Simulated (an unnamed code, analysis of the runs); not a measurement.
# Scatterers in a Pb chain started as a strip of triangles, part 3 of 4

Wanted: T(E), conductance and thermopower of the chain with each of a few defects.

unnamed code; DFT LDA, plane waves, PAW; relaxation of a chain's period (the session's first sound run).

So far, conductance of the lead as this run defines it (G₀): step 3 (the perfect wire) 2.33.

### 5. Transmission between the leads

This step: DFT LDA, plane waves, PAW; transmission of a junction in a chain (unnamed code).

The cell is now read as a scatterer between two semi-infinite leads, named by two sites one period apart. The scattering states in its self-consistent potential are matched to the leads' states at each energy. One point across is taken, as for a wire in vacuum.

input.yaml reads:

```yaml
crystal:
  lattice:
    - [9.0, 0.0, 0.0]
    - [0.0, 7.5, 0.0]
    - [0.0, 0.0, 27.8547801871]
  atoms:
    - { symbol: Pb, position: [0.350023945, 0.5, -1.0e-10] }
    - { symbol: Pb, position: [0.649976055, 0.5, 0.0555555559] }
    - { symbol: Pb, position: [0.350023945, 0.5, 0.1111111109] }
    - { symbol: Pb, position: [0.649976055, 0.5, 0.1666666669] }
    - { symbol: Pb, position: [0.350023945, 0.5, 0.2222222219] }
    - { symbol: Pb, position: [0.649976055, 0.5, 0.2777777779] }
    - { symbol: Pb, position: [0.3946800632, 0.5, 0.3481302677] }
    - { symbol: Pb, position: [0.7060149459, 0.5, 0.3915345213], spin: -0.05 }
    - { symbol: Mo, position: [0.4356475162, 0.5, 0.4459887883], spin: 1.84 }
    - { symbol: Pb, position: [0.7070827589, 0.5, 0.4991738507], spin: -0.05 }
    - { symbol: Pb, position: [0.3963795601, 0.5, 0.5436805195] }
    - { symbol: Pb, position: [0.6545201904, 0.5, 0.6139230991] }
    - { symbol: Pb, position: [0.350023945, 0.5, 0.6666666669] }
    - { symbol: Pb, position: [0.649976055, 0.5, 0.7222222219] }
    - { symbol: Pb, position: [0.350023945, 0.5, 0.7777777779] }
    - { symbol: Pb, position: [0.649976055, 0.5, 0.8333333329] }
    - { symbol: Pb, position: [0.350023945, 0.5, 0.8888888889] }
    - { symbol: Pb, position: [0.649976055, 0.5, 0.9444444444] }
magnetization:
  spin_polarized: true
kpoints:
  mp_grid: { grid: [1, 1, 5] }
scf:
  occupations: { method: fermi_dirac, width: 0.05 }
hamiltonian:
  xc: lda
output:
  transmission:
    e_range: [-2, 2]
    de: 0.035
    kmesh: [1, 1]
    reduced_basis: true
    leads: [[16, 0]]
  dos: { projected: true, e_range: [-4, 3] }
  write_potential: true
  write_density: true
  volumetric_format: npy
  elf: true
```

Command:

```sh
$ dft run input.yaml --threads 4 --pin off --max-ram 8192MiB --backend cpu --events-out ev --progress --plain --runs-dir out
```

Numbers of over 12 decimals in the logs are rounded to 6 here.

Output:

```text
[...]
Crystal: 18 atoms, lattice volume = 1880.198 Å³
Basis set: ecut = 420 eV, 36819 PW (Γ)
Bands: 153, of which v1, the nominal top of the filled ones, is band 126 counted from 1 (125 counted from 0)
Symmetry: 2 space group operations
[...]
k-points: 3 of 5 (time reversal used)
[...]
Starting moments: Σ|m| = 1.94 μB on 3 of 18 sites
[...]
SCF iter  10: F=-202063.205295 eV  HF=-202063.205295 eV  |F-HF|=5.53e-9  |Δ(HF+E_count)|=   1.11e-9  Δρ=4.11e-7 (↑3.33e-7 ↓4.11e-7)  dr2=1.00e-8  dr2_m=1.21e-9  M=2.116 μB ∫|m|=3.419 μB  ethr=1.73e-11  ⟨swp⟩=9.8  Hψ=4455  notcnv=0
SCF 1 converged in 10 iterations: F = -202063.205295 eV  dr2 = 1.00e-8
[...]
transmission: 70 of 420 steps passed
transmission: 105 of 420 steps passed
[...]
transmission: 420 of 420 steps passed
WARN: The output density's exchange-correlation potential varies sharply where the density is thin. Do not read a vacuum level from v_tot or v_xc, or from such a field of the output density. On a cell that repeats whose density bears no net charge and no dipole along the vacuum's axis use v_es (v_loc + v_h of the components); under efield.dipole_correction with no amplitude use v_es + v_field, which holds any externa [...]
SCF converged after 10 iterations
Magnetization: 2.1156 μB (127.0578 up, 124.9422 down)
Absolute magnetization: 3.4315 μB (∫|ρ↑−ρ↓|, with the PAW one-centre terms)
[...]
Per-site moments (μB) at R_I (Å): [(-0.00568922, 1.276677), (-0.010666, 1.276677), (-0.0016657, 1.276677), (-0.012403, 1.276677), (-0.013526, 1.276677), (0.0077462, 1.245689), (-0.00439384, 1.134644), (-0.051267, 1.182782), (1.827482, 1.131915), (-0.053059, 1.178521), (-0.00462622, 1.131915), (0.00714289, 1.244482), (-0.012896, 1.276677), (-0.011917, 1.244482), (-0.00155268, 1.276677), (-0.010541, 1.276677), (-0.00682582, 1.276677), (-0.00138988, 1.276677)]
Free energy (F): -202063.205295 eV
[...]
Internal energy: -202063.150640 eV  (E = F + TS)
E sigma→0 (E₀):  -202063.177967 eV
Entropy (-TS):   -0.054655 eV (-3.036 meV/atom)
Fermi energy:    0.036521 eV
[...]
--- Band table (eV; the first three rows and the last of 6) ---
  k-point 0 ↑: bands = [... 122 lower, -0.5284, -0.3893, -0.3462, -0.2931, -0.2806, -0.0696, 0.4933, 0.5421, ... 23 higher]
  k-point 1 ↑: bands = [... 122 lower, -0.5973, -0.4380, -0.4018, -0.2506, -0.1186, 0.0753, 0.4479, 0.4628, ... 23 higher]
  k-point 2 ↑: bands = [... 122 lower, -0.5946, -0.5533, -0.4178, -0.3118, 0.0580, 0.2161, 0.2626, 0.5626, ... 23 higher]
  k-point 2 ↓: bands = [... 122 lower, -0.3167, -0.1639, -0.1478, 0.3638, 0.3835, 0.5303, 0.5928, 0.7610, ... 23 higher]
--- Transmission ---
  basis      : 595 plane waves across, 35 finite elements along
  points     : 1, standing for a mesh of 1 x 1
[...]
crystal 0  : Pb2, at the sites [16, 0], period 3.0950 Å, over 18.57 Å; its Hamiltonian steps by up to 58.5 meV: too much for a lead, lay more layers or, if its atoms are ordered, name the step of that order
[...]
filled         : 61.2 meV over the level at which it is neutral
    channels       : 2.000000e0 up, 2.000000e0 down
[...]
junction   : crystal 0 to crystal 0, -0.08 to 24.68 Å
    transmission   : 1.362492e0 up, 2.644352e-1 down
    error estimate : 2.125410e-4 up, 5.516820e-5 down from the reduction of the transverse basis, at the most 1.676741e-3 at -0.285000 eV
    conductance    : 9.7197e13 S/m² at 300 K (9.8129e13 on every other energy)
    error estimate : 1.0 % from the energy spacing and 0.0 % from band edges of the leads and from resonances (wavevectors taken as independent; lower de), 0.0 % from the reduction of the transverse basis, 22.1 % from the steps of its leads' Hamiltonians or their offsets (lay more layers), 28.0 % from the distance to neutral
    resistance     : 3.9963e-3 Ω µm² beyond half of each lead's own
```

Wall time 1.7 min (4 threads of AMD EPYC 9R45, shared host); peak memory 5.7 GiB; 5.4 min of CPU time.

Numbers from this step:

- energy at zero smearing: -202063.1780 eV
- total moment: 2.116 μB
- absolute moment: 3.431 μB
- transmission at the energy nearest the Fermi level, spin up: 1.362
- transmission at the energy nearest the Fermi level, spin down: 0.2644
- channels at the energy nearest the Fermi level, spin up: 2
- channels at the energy nearest the Fermi level, spin down: 2
- step of the lead's Hamiltonian: 58.5 meV
- conductance of the junction: 0.8468 G₀

Table of transmission by energy, zero at the Fermi level:

| energy (eV) | spin up | spin down |
| --- | --- | --- |
| -2.000 | 1.87 | 1.87 |
| -1.790 | 1.83 | 1.87 |
| -1.615 | 1.89 | 1.87 |
| -1.405 | 3.10 | 1.99 |
| -1.335 | 3.22 | 2.09 |
| -1.195 | 2.66 | 2.42 |
| -0.985 | 2.25 | 2.70 |
| -0.810 | 1.98 | 2.44 |
| -0.600 | 2.34 | 2.17 |
| -0.425 | 2.49 | 2.05 |
| -0.390 | 2.48 | 2.03 |
| -0.215 | 2.24 | 1.84 |
| -0.005 | 1.36 | 0.264 |
| 0.205 | 1.16 | 0.408 |
| 0.415 | 1.31 | 0.749 |
| 0.590 | 1.88 | 1.14 |
| 0.800 | 1.64 | 1.94 |
| 1.010 | 1.00 | 0.909 |
| 1.185 | 1.66 | 0.891 |
| 1.395 | 3.09 | 2.40 |
| 1.605 | 3.36 | 2.59 |
| 1.815 | 3.34 | 3.23 |
| 1.955 | 3.40 | 3.52 |

Table of open channels of the lead by energy, zero at the Fermi level:

| energy (eV) | spin up | spin down |
| --- | --- | --- |
| -2.000 | 2 | 2 |
| -1.895 | 2 | 2 |
| -1.790 | 2 | 2 |
| -1.685 | 3 | 3 |
| -1.615 | 3 | 3 |
| -1.510 | 4 | 4 |
| -1.405 | 4 | 4 |
| -1.300 | 4 | 4 |
| -1.195 | 4 | 4 |
| -1.090 | 4 | 4 |
| -0.985 | 4 | 4 |
| -0.915 | 4 | 4 |
| -0.810 | 4 | 4 |
| -0.705 | 4 | 4 |
| -0.600 | 4 | 4 |
| -0.495 | 4 | 4 |
| -0.390 | 4 | 4 |
| -0.285 | 4 | 4 |
| -0.215 | 4 | 4 |
| -0.110 | 4 | 4 |
| -0.005 | 2 | 2 |
| 0.100 | 2 | 2 |
| 0.205 | 2 | 2 |
| 0.310 | 2 | 2 |
| 0.415 | 2 | 2 |
| 0.485 | 3 | 3 |
| 0.590 | 3 | 3 |
| 0.695 | 3 | 3 |
| 0.800 | 3 | 3 |
| 0.905 | 3 | 3 |
| 1.010 | 3 | 3 |
| 1.115 | 3 | 3 |
| 1.185 | 3 | 3 |
| 1.290 | 5 | 5 |
| 1.395 | 5 | 5 |
| 1.500 | 5 | 5 |
| 1.605 | 5 | 5 |
| 1.710 | 5 | 5 |
| 1.815 | 5 | 5 |
| 1.885 | 5 | 5 |

Projected DOS an atom over height of the atomic layer and energy from the Fermi level.  broadened by a Gaussian of 0.15 eV, since few k-points sample the long cell.

Ten even steps from '0' (0.00 states/eV) to '9' (4.24 states/eV), each cell a mean:
```
112222232212211111
002211171112100121
112211171112211111
221212141212122212
121111040111121111
010011030110010000
110111131111011101
211211151111112212
111112292211111121
112212373212211121
222223363222222111
333222262222332222
222212141222222323
111111020111111111
000011010100000000
100011111111111010
000000000000000000
000000000000000000
000000000000000000
000000000000000000
000000000000000000
000000000000000000
```
Columns: height of the atomic layer (Å) from 1.55 to 27.9 (not evenly spaced); rows upwards: energy from the Fermi level (eV) from -3.98 to 1.47.

Spin density in the ca plane at fractional y = 0.500, with atoms of Pb and Mo within 0.2 Å of it.

Values in e/Å³, 13 rows by 16 columns, each cell a mean:
```
 0.00  0.00  0.00  0.00  0.00  0.00  0.00  0.00  0.00  0.00  0.00  0.00  0.00  0.00  0.00  0.00
 0.00  0.00  0.00  0.00  0.00  0.00  0.00  0.00  0.00  0.00  0.00  0.00  0.00  0.00  0.00  0.00
 0.00  0.00  0.00  0.00  0.00  0.00 -0.01  0.00  0.00  0.00  0.00 -0.01  0.00  0.00  0.00  0.00
 0.00  0.00  0.00  0.00  0.00  0.00 -0.01  0.00  0.00  0.00 -0.01 -0.01  0.00  0.00  0.00  0.00
 0.00  0.00  0.00  0.00  0.00  0.00  0.00  0.00  0.00  0.00  0.00  0.00  0.00  0.00  0.00  0.00
 0.00  0.00  0.00  0.00  0.00  0.00 -0.01  0.00  0.06  0.06  0.00 -0.01  0.00  0.00  0.00  0.00
 0.00  0.00  0.00  0.00  0.00  0.00  0.00  0.02  0.30  0.29  0.01  0.00  0.00  0.00  0.00  0.00
 0.00  0.00  0.00  0.00  0.00  0.00  0.00  0.03  0.37  0.36  0.02  0.00  0.00  0.00  0.00  0.00
 0.00  0.00  0.00  0.00  0.00  0.00  0.00  0.01  0.15  0.14  0.01  0.00  0.00  0.00  0.00  0.00
 0.00  0.00  0.00  0.00  0.00  0.00  0.00  0.00  0.02  0.02  0.00  0.00  0.00  0.00  0.00  0.00
 0.00  0.00  0.00  0.00  0.00  0.00  0.00  0.00  0.00  0.00  0.00  0.00  0.00  0.00  0.00  0.00
 0.00  0.00  0.00  0.00  0.00  0.00  0.00  0.00  0.00  0.00  0.00  0.00  0.00  0.00  0.00  0.00
 0.00  0.00  0.00  0.00  0.00  0.00  0.00  0.00  0.00  0.00  0.00  0.00  0.00  0.00  0.00  0.00
```
Columns run along c (16.0 Å, from fractional 0.13 to 0.71 of the cell), rows up along a (9.0 Å). Atoms in or near the plane, at fractional coordinates: Pb at (0.17, 0.65), Pb at (0.22, 0.35), Pb at (0.28, 0.65), Pb at (0.35, 0.39), Pb at (0.39, 0.71), Mo at (0.45, 0.44), Pb at (0.50, 0.71), Pb at (0.54, 0.40), Pb at (0.61, 0.65), Pb at (0.67, 0.35).

ELF in the ca plane at fractional y = 0.500, with atoms of Pb and Mo within 0.2 Å of it. It is the smooth field of the valence electrons, not physical close to the nuclei.

Ten even steps from '0' (0.00) to '9' (0.71), each cell a mean:
```
00111100000000001245542101245543100000000000
12333210012221002478875212478886210122211111
24665421124543113689986323588997411245532113
46787532246775324787776424677788522567753225
57777642467776434666566534565667534677765336
66666653466666534653135434541256535666665446
55435654555345544540004434510035435542355445
53002554452003543441014444520035445510045445
53001544451003543454344454443454345410045445
44224544454224443344444555444443334542354444
44444444444444443344554444445544344444444444
44444444444444444444544798535544444444444444
44444444444445554344436989834443345554444444
54444443454445530025437968944530025554444445
35444410145445530015535999734530015554452014
25445400045445542135643687435652135544551003
45445521255435666566642232236665566534563125
66435665666423666667642211236766666424666556
76435677777412466676532111135666665323677777
75224688886311245555421000113455543112578887
63112578864100123332110000001233321001367875
32101345542000001110000000000011100000245553
10000122210000000000000000000000000000012221
00000001000000000011110000001110000000000110
```
Columns run along c (16.0 Å, from fractional 0.13 to 0.71 of the cell), rows up along a (9.0 Å). Atoms in or near the plane, at fractional coordinates: Pb at (0.17, 0.65), Pb at (0.22, 0.35), Pb at (0.28, 0.65), Pb at (0.35, 0.39), Pb at (0.39, 0.71), Mo at (0.45, 0.44), Pb at (0.50, 0.71), Pb at (0.54, 0.40), Pb at (0.61, 0.65), Pb at (0.67, 0.35).

Valence density in the ca plane at fractional y = 0.500, with atoms of Pb and Mo within 0.2 Å of it. It is the smooth field of the valence electrons, not physical close to the nuclei.

Values in units of 1e0 e/Å³, 13 rows by 16 columns, each cell a mean:
```
0.0 0.0 0.0 0.0 0.0 0.0 0.0 0.0 0.0 0.0 0.0 0.0 0.0 0.0 0.0 0.0
0.0 0.0 0.0 0.0 0.0 0.0 0.1 0.1 0.1 0.1 0.1 0.1 0.0 0.0 0.0 0.0
0.2 0.2 0.1 0.1 0.2 0.1 0.4 1.6 0.3 0.4 1.7 0.4 0.1 0.3 0.2 0.1
1.3 2.3 0.2 1.0 2.6 0.3 1.2 6.7 1.0 1.2 6.8 1.0 0.4 2.9 1.0 0.3
3.0 5.7 0.4 2.3 6.4 0.5 0.7 3.3 0.6 0.7 3.2 0.6 0.6 6.4 2.0 0.6
1.0 1.6 0.2 0.8 1.8 0.3 0.3 0.4 0.4 0.4 0.4 0.2 0.3 1.6 0.6 0.3
0.3 0.3 0.4 0.3 0.2 0.6 1.3 0.3 2.8 2.7 0.4 1.4 0.6 0.2 0.3 0.4
0.9 0.4 3.1 1.2 0.2 2.3 5.9 0.6 3.9 3.8 0.6 6.1 2.2 0.2 1.6 2.8
1.6 0.5 6.1 2.2 0.1 1.4 3.2 0.4 0.8 0.8 0.4 3.2 1.2 0.2 2.9 5.5
0.5 0.2 1.4 0.6 0.1 0.2 0.3 0.1 0.1 0.1 0.1 0.3 0.2 0.1 0.8 1.3
0.1 0.0 0.1 0.1 0.0 0.0 0.0 0.0 0.0 0.0 0.0 0.0 0.0 0.0 0.1 0.1
0.0 0.0 0.0 0.0 0.0 0.0 0.0 0.0 0.0 0.0 0.0 0.0 0.0 0.0 0.0 0.0
0.0 0.0 0.0 0.0 0.0 0.0 0.0 0.0 0.0 0.0 0.0 0.0 0.0 0.0 0.0 0.0
```
Columns run along c (16.0 Å, from fractional 0.13 to 0.71 of the cell), rows up along a (9.0 Å). Atoms in or near the plane, at fractional coordinates: Pb at (0.17, 0.65), Pb at (0.22, 0.35), Pb at (0.28, 0.65), Pb at (0.35, 0.39), Pb at (0.39, 0.71), Mo at (0.45, 0.44), Pb at (0.50, 0.71), Pb at (0.54, 0.40), Pb at (0.61, 0.65), Pb at (0.67, 0.35).

By hand: the program gives 9.7197 × 10^13 S/m² over the cell's cross-section of 67.50 Å² = 6.750 × 10^-19 m², so one cell conducts 6.561 × 10^-5 S. Divided by G0 = 2e²/h = 7.748 × 10^-5 S this is 0.847 G0, a resistance of 15.2 kΩ.

The conductance is 0.847 G₀, with 2 spin-up and 2 spin-down channels open in the lead. The lead's Hamiltonian steps by 58.5 meV, which the program calls too much for a lead. The largest term of the program's error estimate is 28 %.

### 6. Landauer integrals

This step: Landauer integrals over the computed T(E), interpolated linearly between its energies (analysis of the runs above).

Conductance and thermopower are moments of T(E) over the thermal window; sliding the window along E stands for a gate that leaves T(E) rigid.

Numbers from this step:

```yaml
conductance_at_300_k_interpolated_from_t_e: 0.8472 G₀
thermopower_at_300_k: 17.05 μV/K
lorenz_number_over_l0: 1.166
spin_polarisation_of_the_transmission: 67.45 %
```

T(E) held rigid; rough near sharp steps of T(E). Table of conductance at 300 K by shift of the leads' level:

| shift of the leads' level (eV) | conductance at 300 K (G₀) |
| --- | --- |
| -1.65 | 1.86 |
| -1.55 | 2.19 |
| -1.45 | 2.49 |
| -1.40 | 2.55 |
| -1.30 | 2.64 |
| -1.20 | 2.57 |
| -1.10 | 2.54 |
| -1.05 | 2.53 |
| -0.95 | 2.41 |
| -0.85 | 2.26 |
| -0.75 | 2.18 |
| -0.65 | 2.14 |
| -0.60 | 2.20 |
| -0.50 | 2.27 |
| -0.40 | 2.25 |
| -0.30 | 2.16 |
| -0.20 | 1.96 |
| -0.15 | 1.76 |
| -0.05 | 1.01 |
| 0.05 | 0.800 |
| 0.15 | 0.782 |
| 0.20 | 0.782 |
| 0.30 | 0.794 |
| 0.40 | 0.992 |
| 0.50 | 1.34 |
| 0.60 | 1.54 |
| 0.65 | 1.64 |
| 0.75 | 1.79 |
| 0.85 | 1.65 |
| 0.95 | 1.38 |
| 1.05 | 1.34 |
| 1.10 | 1.43 |
| 1.20 | 1.45 |
| 1.30 | 2.12 |
| 1.40 | 2.72 |
| 1.45 | 2.87 |
| 1.55 | 2.97 |
| 1.65 | 2.98 |

T(E) held rigid; rough near sharp steps of T(E). Table of thermopower at 300 K by shift of the leads' level:

| shift of the leads' level (eV) | thermopower at 300 K (μV/K) |
| --- | --- |
| -1.6 | -11.9 |
| -1.4 | -3.76 |
| -1.2 | 1.94 |
| -1.0 | 3.49 |
| -0.8 | 2.61 |
| -0.6 | -4.15 |
| -0.4 | 1.73 |
| -0.2 | 11.9 |
| 0.0 | 17.0 |
| 0.2 | -0.0204 |
| 0.4 | -24.5 |
| 0.6 | -8.89 |
| 0.8 | 5.81 |
| 1.0 | 3.10 |
| 1.2 | -16.6 |
| 1.4 | -10.5 |
| 1.6 | -0.382 |

The two levels move by half the bias each and T(E) is held rigid. Current from the zero-bias T(E) against bias:

| bias (V) | current from the zero-bias T(E) (μA) |
| --- | --- |
| 0.000 | 0 |
| 0.100 | 6.71 |
| 0.200 | 14.3 |
| 0.300 | 23.5 |
| 0.400 | 33.8 |
| 0.500 | 44.7 |
| 0.600 | 55.9 |
| 0.700 | 67.6 |
| 0.800 | 79.8 |
| 0.900 | 92.8 |
| 1.000 | 106 |
| 1.100 | 121 |
| 1.200 | 135 |
| 1.300 | 150 |
| 1.400 | 164 |
| 1.500 | 180 |
| 1.600 | 195 |
| 1.700 | 210 |
| 1.800 | 226 |
| 1.900 | 240 |
| 2.000 | 255 |

By hand, Mott's formula: S = −(π²k²T/3e) d ln T/dE, and π²k²T/3e = 7.33 μV/K × eV at 300 K. The computed T is 1.91 at -0.075 eV and 1.57 at +0.065 eV (both spins added), so d ln T/dE ≈ -1.38 per eV and S ≈ 10.1 μV/K, against 17.0 from the integrals. The two differ since ln T is not straight over the thermal window.

The thermopower is 17.0 μV/K. The Lorenz ratio is 1.17, where the Wiedemann-Franz law gives 1. Moving the level by up to 0.1 eV either way gives 1.8 to 41 μV/K.

[end of part 3 of 4]

[Logs are printed without paths, hosts, clocks, repeated set-up lines and the standing remarks that a program may print on its own settings, such as how far it seeks lower states.]

[Hosts, paths, dates, database ids (printed as entryN), source tags and the programs' standing remarks are cut or masked in the printed files.]
